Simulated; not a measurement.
## Bi2Te3 quintuple layer bilayer (AB) in a perpendicular field

Wanted: the out-of-plane response of the Bi2Te3 quintuple layer bilayer (AB). A positive field points along +c.

Calculated with an electronic-structure code; plane-wave DFT, PBEsol-D3(BJ), built-in PAW, in the first sound run; inputs show where later runs differ.

## 1. Starting point

The cell holds 10 atoms: 6 Te and 4 Bi. Cell: a = 4.440 Å, b = 4.440 Å, c = 66.400 Å, α = 90.0°, β = 90.0°, γ = 120.0°. Regions: layer 1: Bi2Te3 quintuple layer, 5 atoms (3 Te and 2 Bi); layer 2: Bi2Te3 quintuple layer, 5 atoms (3 Te and 2 Bi). Vacuum lies along c.

As a file:

```cif
data_structure
_symmetry_space_group_name_H-M 'P 1'
_symmetry_Int_Tables_number 1
_cell_length_a 4.4400
_cell_length_b 4.4400
_cell_length_c 66.4000
_cell_angle_alpha 90.000
_cell_angle_beta 90.000
_cell_angle_gamma 120.000
_cell_volume 1133.61
loop_
_atom_site_label
_atom_site_type_symbol
_atom_site_fract_x
_atom_site_fract_y
_atom_site_fract_z
_atom_site_occupancy
Te1 Te 0.33333 0.66667 0.36672 1
Bi2 Bi 0.66667 0.33333 0.39157 1
Te3 Te 0.00000 0.00000 0.42093 1
Bi4 Bi 0.33333 0.66667 0.45030 1
Te5 Te 0.66667 0.33333 0.47515 1
Te6 Te 0.00000 0.00000 0.52485 1
Bi7 Bi 0.33333 0.66667 0.54970 1
Te8 Te 0.66667 0.33333 0.57907 1
Bi9 Bi 0.00000 0.00000 0.60843 1
Te10 Te 0.33333 0.66667 0.63328 1
```

## 2. Relaxation

The starting cell is a guess, so the in-plane lattice and the atoms are relaxed first, with the slab cut off from its images along the normal.

input.yaml

```yaml
crystal:
  lattice:
    - [4.44, 0.0, 0.0]
    - [-2.22, 3.8451527928, 0.0]
    - [0.0, 0.0, 66.4000000026]
  atoms:
    - { symbol: Te, position: [0.3333333333, 0.6666666667, 0.3667168675] }
    - { symbol: Bi, position: [0.6666666667, 0.3333333333, 0.391566265] }
    - { symbol: Te, position: [0.0, 0.0, 0.420933735] }
    - { symbol: Bi, position: [0.3333333333, 0.6666666667, 0.4503012048] }
    - { symbol: Te, position: [0.6666666667, 0.3333333333, 0.4751506024] }
    - { symbol: Te, position: [0.0, 0.0, 0.5248493976] }
    - { symbol: Bi, position: [0.3333333333, 0.6666666667, 0.5496987952] }
    - { symbol: Te, position: [0.6666666667, 0.3333333333, 0.579066265] }
    - { symbol: Bi, position: [0.0, 0.0, 0.608433735] }
    - { symbol: Te, position: [0.3333333333, 0.6666666667, 0.6332831325] }
  periodic: [true, true, false]
kpoints:
  mp_grid: { grid: [12, 12, 1] }
hamiltonian:
  xc: pbesol
  dispersion: d3bj
scf:
  occupations: { method: fermi_dirac, width: 0.05 }
  convergence: { dr2_threshold: 1.0e-09 }
relax:
  f_tol: 0.004
  max_steps: 90
  cell: {}
output:
  write_potential: true
  write_density: true
  volumetric_format: npy
```

The run is started by

```console
> dft run input.yaml --threads 4 --pin off --max-ram 12288MiB --backend cpu --events-out ev --progress --plain --runs-dir out
```

Numbers of over 12 decimals in the logs are rounded to 6 here.

The log of the run:

```text
Warning: relax.cell: scf.convergence.dr2_threshold = 1e-9 eV is looser than the 1.30328819643e-10 eV advised for a relaxation that steers and ends on the stress (1e-10 eV for each atom of the cell: 10, times the square of relax.cell.stress_2d_tol = 0.05 N/m over 27.7 Å (the atoms' height at the walk's start and 5 Å past either face), 1.805e-2 GPa, over a crystal's default 0.05). What an SCF threshold leaves in a stress goes as its square root, and in the free energy as the threshold itself, and one threshold admits the most on a small cell: [figures from the program's tests cut] Set scf.convergence.dr2_threshold to 1.30328819643e-10 eV or tighter. [rest of the remark cut]
Engine: dft, x86_64-unknown-linux-gnu
Pseudopotentials: kind: paw
Pseudopotential: Te, paw, valence charge 16, recommended cutoff 420 eV (normal), Te.paw
Pseudopotential: Bi, paw, valence charge 15, recommended cutoff 420 eV (normal), Bi.paw
Functional definition: PBEsol
  exchange = pbesol_x
  correlation = pbesol_c
Crystal: 10 atoms, lattice volume = 1133.613 Å³
Basis set: ecut = 420 eV, 22283 PW (Γ), exchange–correlation on 60×60×900 points (8 copies of the dense FFT grid, shifted against one another)
Bands: 94, of which v1, the nominal top of the filled ones, is band 78 counted from 1 (77 counted from 0)
Symmetry: 12 space group operations
Space group: P-3m1 (ITA 164), of the structure as read, at distance tolerance 1.0e-4 Å
k-points: 19 of 144
Non-local potential: Te, projectors of the file, l = 0: 2, l = 1: 2, l = 2: 2, l = 3: 2
Non-local potential: Bi, projectors of the file, l = 0: 2, l = 1: 2, l = 2: 2, l = 3: 2
PAW form: soft (Blöchl's): semilocal exchange-correlation on the pseudo side does not see the compensation charge
PAW frozen core: Te, regenerated for the run's functional, and the local potential with it (the file was generated under x = pbe(κ = 0.804, μ = 0.219515), c = pbe(β = 0.066725))
PAW frozen core: Bi, regenerated for the run's functional, and the local potential with it (the file was generated under x = pbe(κ = 0.804, μ = 0.219515), c = pbe(β = 0.066725))
PAW one-centre angular grid: Te, 590 points (default); XC on 64 Gauss nodes
PAW one-centre angular grid: Bi, 590 points (default); XC on 64 Gauss nodes
Initial density: superposition of atomic densities (neutral atoms: chi_scale 0, normalization atom), corrected by the library's trained network
Initial wavefunctions: pseudopotential atomic-orbital guess
Functional: x = pbesol(κ = 0.804, μ = 0.123457), c = pbesol(β = 0.046)
SCF iter   1: F=—  HF=-90382.730025 eV  |F-HF|=—  |Δ(HF+E_count)|=         —  Δρ=1.24e-3  dr2=4.04e-2  ethr=1.77e-3  ⟨swp⟩=14.8  Hψ=10648  notcnv=0  defer=32
preconditioner: auto → Resta (q_TF=auto, 1.960 Å⁻¹)  ε∞=2.0  [insulator: Δε(μ)=0.553 eV  Ē_g=8.377 eV  σ=0.050 eV  W_gap=0.98  n_scr=178 (ndim 8)  ℏωp=8.3 eV  f_vac=0.679  D(μ)=0.01/eV (n_scr^D=0)  ε∞_Penn≈2.0  vacuum switching on, ρ_ref=5.1e-3 e/Å³]
SCF iter   2: F=—  HF=-90382.728387 eV  |F-HF|=—  |Δ(HF+E_count)|=   1.64e-3  Δρ=8.35e-4  dr2=1.94e-1  ethr=2.59e-5  ⟨swp⟩=4.3  Hψ=4775  notcnv=0  defer=142
SCF iter   3: F=—  HF=-90382.737823 eV  |F-HF|=—  |Δ(HF+E_count)|=   9.44e-3  Δρ=9.89e-4  dr2=4.13e-1  ethr=2.59e-5  ⟨swp⟩=2.9  Hψ=2198  notcnv=0  defer=142
SCF iter   4: F=—  HF=-90382.719799 eV  |F-HF|=—  |Δ(HF+E_count)|=   1.80e-2  Δρ=3.03e-4  dr2=4.43e-3  ethr=2.59e-5  ⟨swp⟩=2.7  Hψ=2230  notcnv=0  defer=142
SCF iter   5: F=—  HF=-90382.719723 eV  |F-HF|=—  |Δ(HF+E_count)|=   7.67e-5  Δρ=1.76e-4  dr2=3.03e-4  ethr=2.84e-6  ⟨swp⟩=2.9  Hψ=2071  notcnv=0  defer=142
SCF iter   6: F=—  HF=-90382.720057 eV  |F-HF|=—  |Δ(HF+E_count)|=   3.34e-4  Δρ=6.26e-5  dr2=8.27e-5  ethr=1.94e-7  ⟨swp⟩=3.0  Hψ=2880  notcnv=0  defer=142
SCF iter   7: F=—  HF=-90382.720109 eV  |F-HF|=—  |Δ(HF+E_count)|=   5.24e-5  Δρ=2.07e-5  dr2=5.67e-6  ethr=5.30e-8  ⟨swp⟩=2.6  Hψ=2167  notcnv=0  defer=142
SCF iter   8: F=—  HF=-90382.720397 eV  |F-HF|=—  |Δ(HF+E_count)|=   2.88e-4  Δρ=6.42e-6  dr2=1.47e-6  ethr=3.64e-9  ⟨swp⟩=3.3  Hψ=3768  notcnv=0  defer=138
SCF iter   9: F=—  HF=-90382.720398 eV  |F-HF|=—  |Δ(HF+E_count)|=   2.92e-7  Δρ=3.21e-6  dr2=1.14e-7  ethr=9.40e-10  ⟨swp⟩=2.7  Hψ=2835  notcnv=0  defer=138
SCF iter  10: F=—  HF=-90382.720398 eV  |F-HF|=—  |Δ(HF+E_count)|=   3.11e-7  Δρ=8.27e-7  dr2=1.25e-8  ethr=7.28e-11  ⟨swp⟩=2.9  Hψ=3351  notcnv=0  defer=138
SCF iter  11: F=-90382.720398 eV  HF=-90382.720398 eV  |F-HF|=3.01e-9  |Δ(HF+E_count)|=   1.11e-8  Δρ=2.34e-7  dr2=9.46e-10  ethr=1.00e-12  ⟨swp⟩=10.6  Hψ=14749  notcnv=0
SCF 1 converged in 11 iterations: F = -90382.720398 eV  dr2 = 9.46e-10
  greatest PAW one-centre occupation: 0.998 electrons in one spin orbital (limit 2), on the Te atom at site 5 (counted from 0), in its partial waves of l = 2
relax step   1: F+E_penalty+E_count = -90382.72039792 eV  Δ(F+E_penalty+E_count) = +0.000e0 eV  max|allowed force component| = 2.812e-1 eV/Å  Δτ_max = 0.0000 Å  P = -4.830 N/m  Ω = 1133.613 Å³  fix = [c, alpha, beta]  reactions: c +0.000 N/m  (11 SCF iters, accepted)
Crystal: 10 atoms, lattice volume = 1084.997 Å³
Basis set: ecut = 420 eV, 21275 PW (Γ), exchange–correlation on 60×60×900 points (8 copies of the dense FFT grid, shifted against one another)
Initial density: handed on by an earlier stage of this run
Initial wavefunctions: those handed on with the density
iter 1 solved again at ethr=1.86e-5 eV; its pass at ethr=3.10e-3 eV (dr2=2.90e-2 eV) is discarded
SCF iter   1: F=—  HF=-90382.987821 eV  |F-HF|=—  |Δ(HF+E_count)|=         —  Δρ=1.90e-3  dr2=2.92e-2  ethr=1.86e-5  ⟨swp⟩=5.6  Hψ=11475  notcnv=0  defer=3
preconditioner: auto → Resta (q_TF=auto, 1.975 Å⁻¹)  ε∞=2.0  [insulator: Δε(μ)=0.609 eV  Ē_g=8.444 eV  σ=0.050 eV  W_gap=0.99  n_scr=178 (ndim 8)  ℏωp=8.4 eV  f_vac=0.677  D(μ)=0.00/eV (n_scr^D=0)  ε∞_Penn≈2.0  vacuum switching on, ρ_ref=5.2e-3 e/Å³]
SCF iter   2: F=—  HF=-90382.983318 eV  |F-HF|=—  |Δ(HF+E_count)|=   4.50e-3  Δρ=9.78e-4  dr2=2.17e-2  ethr=1.86e-5  ⟨swp⟩=2.8  Hψ=3150  notcnv=0  defer=2
SCF iter   3: F=—  HF=-90383.006220 eV  |F-HF|=—  |Δ(HF+E_count)|=   2.29e-2  Δρ=1.08e-3  dr2=5.48e-1  ethr=1.39e-5  ⟨swp⟩=5.3  Hψ=2949  notcnv=0  defer=11  recentre
SCF iter   4: F=—  HF=-90382.982625 eV  |F-HF|=—  |Δ(HF+E_count)|=   2.36e-2  Δρ=2.39e-4  dr2=4.66e-3  ethr=1.39e-5  ⟨swp⟩=4.4  Hψ=2830  notcnv=0  defer=40
SCF iter   5: F=—  HF=-90382.982358 eV  |F-HF|=—  |Δ(HF+E_count)|=   2.67e-4  Δρ=1.62e-4  dr2=3.56e-4  ethr=2.99e-6  ⟨swp⟩=2.2  Hψ=2401  notcnv=0  defer=40
[...]
relax step   4: F+E_penalty+E_count = -90383.09885878 eV  Δ(F+E_penalty+E_count) = -1.582e-2 eV  max|allowed force component| = 7.141e-2 eV/Å  Δτ_max = 0.1079 Å  P = +0.400 N/m  Ω = 1053.188 Å³  energy of the carried Pulay correction = +4.296e-3 eV  fix = [c, alpha, beta]  reactions: c +0.000 N/m  (11 SCF iters, accepted)
[...]
relax step   5: F+E_penalty+E_count = -90383.10091191 eV  Δ(F+E_penalty+E_count) = -2.053e-3 eV  max|allowed force component| = 2.638e-2 eV/Å  Δτ_max = 0.0201 Å  P = +0.114 N/m  Ω = 1058.457 Å³  energy of the carried Pulay correction = +4.005e-3 eV  fix = [c, alpha, beta]  reactions: c +0.000 N/m  (10 SCF iters, accepted)
[...]
relax step   6: F+E_penalty+E_count = -90383.10111150 eV  Δ(F+E_penalty+E_count) = -1.996e-4 eV  max|allowed force component| = 1.198e-3 eV/Å  Δτ_max = 0.0112 Å  P = +0.020 N/m  Ω = 1060.395 Å³  energy of the carried Pulay correction = +3.898e-3 eV  fix = [c, alpha, beta]  reactions: c +0.000 N/m  (9 SCF iters, accepted)
Initial wavefunctions: pseudopotential atomic-orbital guess (no wavefunctions were taken with the density)
iter 1 solved again at ethr=1.39e-6 eV; its pass at ethr=3.10e-3 eV (dr2=2.18e-3 eV) is discarded
SCF iter   1: F=—  HF=-90383.097763 eV  |F-HF|=—  |Δ(HF+E_count)|=         —  Δρ=4.02e-5  dr2=2.96e-6  ethr=1.39e-6  ⟨swp⟩=6.2  Hψ=17970  notcnv=0
eigensolver tolerance schedule: the retry pair's looser diagonalisation over-reported the residual by 734.21 of it (diagonalisation noise at 0.49 of the residual, at the tolerance the schedule requests for it); recorded, not acted on — ethr = c·dr2/N_el stays at c = 1.0e-1
preconditioner: auto → Resta (q_TF=auto, 1.982 Å⁻¹)  ε∞=2.0  [insulator: Δε(μ)=0.569 eV  Ē_g=8.549 eV  σ=0.050 eV  W_gap=0.99  n_scr=166 (ndim 8)  ℏωp=8.5 eV  f_vac=0.683  D(μ)=0.00/eV (n_scr^D=0)  ε∞_Penn≈2.0  vacuum switching on, ρ_ref=5.3e-3 e/Å³]
SCF iter   2: F=—  HF=-90383.097288 eV  |F-HF|=—  |Δ(HF+E_count)|=   4.75e-4  Δρ=1.95e-5  dr2=7.18e-7  ethr=1.90e-9  ⟨swp⟩=4.6  Hψ=4919  notcnv=0
SCF iter   3: F=—  HF=-90383.097289 eV  |F-HF|=—  |Δ(HF+E_count)|=   6.05e-7  Δρ=4.39e-6  dr2=3.15e-6  ethr=4.60e-10  ⟨swp⟩=3.3  Hψ=3715  notcnv=0  recentre
SCF iter   4: F=—  HF=-90383.097289 eV  |F-HF|=—  |Δ(HF+E_count)|=   3.59e-8  Δρ=3.99e-6  dr2=2.58e-6  ethr=4.60e-10  ⟨swp⟩=2.0  Hψ=2078  notcnv=0
SCF iter   5: F=—  HF=-90383.097288 eV  |F-HF|=—  |Δ(HF+E_count)|=   8.82e-8  Δρ=1.22e-6  dr2=4.34e-8  ethr=4.60e-10  ⟨swp⟩=1.7  Hψ=1948  notcnv=0
SCF iter   6: F=—  HF=-90383.097288 eV  |F-HF|=—  |Δ(HF+E_count)|=   5.28e-9  Δρ=5.96e-7  dr2=3.31e-9  ethr=2.78e-11  ⟨swp⟩=2.6  Hψ=2578  notcnv=0
SCF iter   7: F=-90383.097288 eV  HF=-90383.097288 eV  |F-HF|=1.03e-9  |Δ(HF+E_count)|=  5.68e-10  Δρ=2.00e-7  dr2=2.95e-10  ethr=1.00e-12  ⟨swp⟩=17.7  Hψ=14839  notcnv=0
SCF 7 converged in 7 iterations: F = -90383.097288 eV  dr2 = 2.95e-10
relax step   7: F+E_penalty+E_count = -90383.09728848 eV  Δ(F+E_penalty+E_count) = +3.823e-3 eV  max|allowed force component| = 1.201e-3 eV/Å  Δτ_max = 0.0000 Å  P = +0.015 N/m  Ω = 1060.395 Å³  fix = [c, alpha, beta]  reactions: c +0.000 N/m  stress off target by 1.46e-2 N/m on what of the cell is left free  SCF on the basis re-selected at this cell (its energy is not comparable with the rows above)  (7 SCF iters)
basis re-selected at this cell: Δ(F+E_penalty+E_count) = +3.823e-3 eV, ΔP = -0.006 N/m vs the last step (what re-selecting the basis moved, of the pressure what is left beyond the Pulay correction that the steps carried, after the strain that the cell walked since its last selection, with what the two solves' SCF thresholds leave and, on support functions, any second-order correction that the steps lacked; it is no m [...]
WARN: The output density's exchange-correlation potential varies sharply where the density is thin. Do not read a vacuum level from v_tot or v_xc, or from such a field of the output density. On a cell that repeats whose density bears no net charge and no dipole along the vacuum's axis use v_es (v_loc + v_h of the components); under efield.dipole_correction with no amplitude use v_es + v_field, which holds any externa [...]
SCF converged after 7 iterations
Free energy (F): -90383.097288 eV
Harris-Foulkes:  -90383.097288 eV  (|F-HF|=1.03e-9)
Internal energy: -90383.097245 eV  (E = F + TS)
E sigma→0 (E₀):  -90383.097267 eV
Entropy (-TS):   -0.000044 eV (-0.004 meV/atom)
Fermi energy:    -4.667797 eV
--- Per-component energies (eV) ---
  E_band       = -4185.858769
  E_kinetic    = 2297.438936
  E_local      = -1398007.929040  (includes V_loc(G=0)·N_el)
  E_nonlocal   = 406.239013
  E_hartree    = 697877.445157
  E_xc         = -1345.947750
  E_vxc        = -1206.994894  (∫ρ·V_xc dr)
  E_paw        = -69544.903699  (= ΣΔE_a)
  E_vpaw       = -3429.500166  (= ΣTr[D̂ρ^β])
  E_aug_tail   = -0.002944  (compensation charges beyond the density's cutoff)
  E_ewald      = 677935.996485
  E_disp       = -4.041302  (pairwise vdW)
  E_core_change = 2.607900  (= ΣΔE_core)
  E_smearing   = -0.000044  (= −TS)
  E_closure    = -0.000000  (closes the sum)
  Σ components = -90383.097288   (vs F -90383.097288, Δ=0.00e0)
--- Forces (eV/Å), atoms counted from 1 ---
  atom   1  Te     0.00000000    -0.00000000    -0.00016963
  atom   2  Bi     0.00000000     0.00000000     0.00070267
  atom   3  Te     0.00000000    -0.00000000     0.00120060
  atom   4  Bi    -0.00000000    -0.00000000    -0.00065973
  atom   5  Te    -0.00000000     0.00000000     0.00055510
  atom   6  Te     0.00000000    -0.00000000    -0.00055510
  atom   7  Bi    -0.00000000     0.00000000     0.00065973
  atom   8  Te    -0.00000000     0.00000000    -0.00120060
  atom   9  Bi    -0.00000000    -0.00000000    -0.00070267
  atom  10  Te    -0.00000000     0.00000000     0.00016963
  max |Σ_I F_I| component: 5.78e-18 eV/Å
--- 2D stress c σ (N/m, compression-positive) ---
        0.014578       0.000000      -0.000000
       -0.000000       0.014578      -0.000000
       -0.000000      -0.000000       0.000000
  P = ½ c Tr σ = 0.0146 N/m
--- Band table (eV; the first three rows and the last of 19) ---
  k-point 0: bands = [... 74 lower, -5.8312, -5.6663, -5.6663, -4.9586, -4.3895, -4.0108, -4.0108, -4.0093, ... 12 higher]
  k-point 1: bands = [... 74 lower, -5.6151, -5.5549, -5.3360, -5.1270, -4.1761, -3.8975, -3.8601, -3.7883, ... 12 higher]
  k-point 2: bands = [... 74 lower, -5.7392, -5.5802, -5.3629, -5.1670, -3.9668, -3.6683, -3.6200, -3.4925, ... 12 higher]
  k-point 18: bands = [... 74 lower, -6.3272, -5.7886, -5.7886, -5.5592, -3.5570, -3.5570, -3.1661, -2.6089, ... 12 higher]
  the weakly bound empty levels are not read free of the cell's end (no_gap_told)
--- Relaxed structure (6 steps of the walk, 6 accepted, 1 SCFs on fresh bases) ---
  F+E_penalty+E_count = -90383.09728848 eV   max|allowed force component| = 1.201e-3 eV/Å   (the final SCF, on the basis selected at the relaxed cell)
  cell:  # Å, volume = 1060.3947 Å³
    - [4.294221, 0.0, 0]
    - [-2.147111, 3.718905, 0]
    - [0, 0, 66.4000000026]
  atoms:
    - { symbol: Te, position: [0.333333, 0.666667, 0.368686] }
    - { symbol: Bi, position: [0.666667, 0.333333, 0.394721] }
    - { symbol: Te, position: [-2.5905203907947246e-17, -3.330669072534532e-18, 0.425088] }
    - { symbol: Bi, position: [0.333333, 0.666667, 0.455336] }
    - { symbol: Te, position: [0.666667, 0.333333, 0.481595] }
    - { symbol: Te, position: [-2.5905203907947246e-17, -3.330669072534533e-18, 0.518405] }
    - { symbol: Bi, position: [0.333333, 0.666667, 0.544664] }
    - { symbol: Te, position: [0.666667, 0.333333, 0.574912] }
    - { symbol: Bi, position: [-2.5905203907947246e-17, -3.3306690725345327e-18, 0.605279] }
    - { symbol: Te, position: [0.333333, 0.666667, 0.631314] }
```

The job ended after 6 min (4 threads of AMD EPYC 7R13 (Zen 3), shared host; peak memory 3.4 GiB; 23 min of CPU time).

The steps of the relaxation:

```
step  energy less that of the first step (eV)  largest force component (eV/Å)  volume (Å³)
   1                                   0.0000                          0.2812      1133.61
   2                                  -0.2622                          0.2005      1085.00
   3                                  -0.3626                          0.1949      1046.40
   4                                  -0.3785                          0.0714      1053.19
   5                                  -0.3805                          0.0264      1058.46
   6                                  -0.3807                          0.0012      1060.39
  7*                                  -0.3769                          0.0012      1060.39
```

Relaxation steps marked * repeat the geometry before them on a plane-wave basis chosen anew for their cell, so energy and pressure can jump there.

The run keeps the 12 symmetry operations that it works with, so distortions that break them were not tested.

```
cell as run  before  after  change
      a (Å)   4.440  4.294  -3.3 %
      b (Å)   4.440  4.294  -3.3 %
```

The atoms that moved most (Å, along periodic axes as changes of fractional coordinates times the final cell, across vacuum about the mean position):

```
atom     dx     dy      dz  length
 Te5  0.000  0.000   0.428   0.428
 Te6  0.000  0.000  -0.428   0.428
 Bi4  0.000  0.000   0.334   0.334
 Bi7  0.000  0.000  -0.334   0.334
 Te8  0.000  0.000  -0.276   0.276
 Te3  0.000  0.000   0.276   0.276
 Bi9  0.000  0.000  -0.209   0.209
 Bi2  0.000  0.000   0.209   0.209
```

The lattice constant a goes from 4.440 to 4.294 Å.

[end of part 1 of 3]

[Logs are printed without paths, hosts, clocks, repeated set-up lines and the standing remarks that a program may print on its own settings, such as how far it seeks lower states.]

[Hosts, paths, dates, database ids (printed as entryN), source tags and the programs' standing remarks are cut or masked in the printed files.]

[Maps of the electrostatic potential energy from the program leave out the sawtooth potential of an applied field or a dipole correction, so their vacuum need not be flat; planar profiles and work functions include it.]
